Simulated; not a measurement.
The crystal is AlP (honeycomb monolayer).

The cell holds 2 atoms: 1 Al and 1 P. Cell: a = 3.894 Å, b = 3.894 Å, c = 23.200 Å, α = 90.0°, β = 90.0°, γ = 120.0°. Vacuum lies along c.

```
Al P
1.0
     3.89352    0.00000    0.00000
    -1.94676    3.37188    0.00000
     0.00000    0.00000   23.20000
Al P
1 1
Direct
  0.33333 0.66667 0.49961
  0.66667 0.33333 0.50039
```

The structure was relaxed with LDA. The runs that relaxed it are not among those shown.

Gaps computed with an electronic-structure code without a self-energy: LDA 2.27 eV, HSE06 3.28 eV and PBE0 4.01 eV.

**Question.** Estimate the G0W0@LDA gap with 6×6×1 mesh, 590 empty bands, screening to 90 eV, PAW set soft_1 files.

About 4.08 eV: on its mesh the run moves the gap from 2.27 eV by +1.81 eV. Among the scalar-relativistic levels given, PBE0 is nearest (−0.07 eV). Bands and cutoff are finite, so the gap is not at the basis limit. The miss can reach some tenths of an eV and take either sign; the mesh is an error of its own. The mesh in the plane is coarse for a sheet; gap and any exciton binding can still move on denser ones.

Measured cost of this study's runs, whether or not they are used above (AlP, 2 atoms, cutoff 420 eV), all on 4 threads of Arm Neoverse V2, shared host:

| run | level | k-mesh | empty bands | screening cutoff | frequencies | wall time |
| --- | --- | --- | --- | --- | --- | --- |
| SCF and bands | LDA | 6×6×1 | – | – | – | 1.8 s |
| G0W0 | LDA | 6×6×1 | 590 | 90 eV | contour deformation | 4.1 min |
| SCF and bands | HSE06 | 3×3×1 | – | – | – | 5.1 s |
| SCF and bands | PBE0 | 3×3×1 | – | – | – | 5.1 s |

[Paths, hosts, dates, memory and timing lines, banners, echoed tables and standing remarks are left out of the program output.]

[Logs are printed without paths, hosts, clocks, repeated set-up lines and the standing remarks that a program may print on its own settings, such as how far it seeks lower states.]

[Runs of the session that timed out or met a known fault of the program may be left out.]

[Cells called generated may have been cut or substituted from an entry of the Crystallography Open Database or the Materials Project.]

[Hosts, paths, dates, database ids (printed as entryN), source tags and the programs' standing remarks are cut or masked in the printed files.]
